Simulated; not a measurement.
## InSe monolayer: optical mode 5 A2'' against strain, fitted and tested on a withheld row

System: InSe monolayer, 2 In and 2 Se in the cell. From the study “InSe monolayer under biaxial strain in the plane of the sheet”.

Method: DFT PBEsol, scalar-relativistic, plane waves, PAW; PAW set soft_1. Settings shared by all rows: cutoff 420 eV, 9×9×1 k-mesh. These are harmonic frequencies at zero temperature: anharmonic shifts, linewidths and thermal expansion are left out. The starting cell was built on a prototype and not taken from a measurement. The PAW files were made for PBE; the program adapts parts of them to the functional of the run, but their partial waves stay those of PBE, an approximation that was not tested in this session. Only the zone centre was solved, so an instability at another wavevector cannot show here. In a sheet the LO-TO splitting vanishes at the zone centre, so no such term is missing here.

Optical modes are counted from below at rest and tracked from member to member by their patterns, and modes that stay within 0.3 cm⁻¹ of each other stand once; labels, where given, are those at rest; the cell is clamped and the atoms are relaxed.

Computed values, one withheld:

```tsv
strain (%)	optical mode 5 A2'' (cm⁻¹)
-3	212.10
-2	207.75
-1	203.38
0	198.95
1	194.45
2	189.84
3	?
4	180.08
5	174.83
```

Q: Fit the rows given and predict the optical mode 5 A2'' at strain = 3 %.

**Law.** A mode that keeps its pattern shifts smoothly with strain, linearly at first; a cubic holds the slope and its change. In symbols, ω = c0 + c1 x + c2 x² + c3 x³, x in %, with optical mode 5 A2'' in cm⁻¹.

**Fit.** Least squares on 8 rows gives c0 = 198.958, c1 = -4.4491, c2 = -0.041876 and c3 = -0.0066245.

```tsv
strain (%)	computed	fit	computed − fit
-3	212.10	212.107	-0.007
-2	207.75	207.742	0.008
-1	203.38	203.372	0.008
0	198.95	198.958	-0.008
1	194.45	194.460	-0.010
2	189.84	189.839	0.001
4	180.08	180.068	0.012
5	174.83	174.838	-0.008
```

At zero strain the mode shifts by -4.45 cm⁻¹, or -2.24 %, for each percent of strain.

**Prediction.** At strain = 3 % the law predicts 185.055 cm⁻¹. The computed value is 185.06 cm⁻¹, within one unit of its last digit of the prediction. The row lies between fitted rows, so this is an interpolation. The miss is of the size of the rounding of the printed values.

Wall times in the study that this comes from, which may hold more runs than are used here (PBEsol, InSe, 4 atoms, k-mesh 9×9×1, cutoff 420 eV), all on 4 threads of Arm Neoverse V1, shared host:

| run | runs | wall time |
| --- | --- | --- |
| cell relaxation | 2 | 27 to 42 s each |
| DFPT phonons | 9 | 2 to 2.3 min each |
| relaxation of atoms | 8 | 25 to 38 s each |

[Logs are printed without paths, hosts, clocks, repeated set-up lines and the standing remarks that a program may print on its own settings, such as how far it seeks lower states.]

[Hosts, paths, dates, database ids (printed as entryN), source tags and the programs' standing remarks are cut or masked in the printed files.]
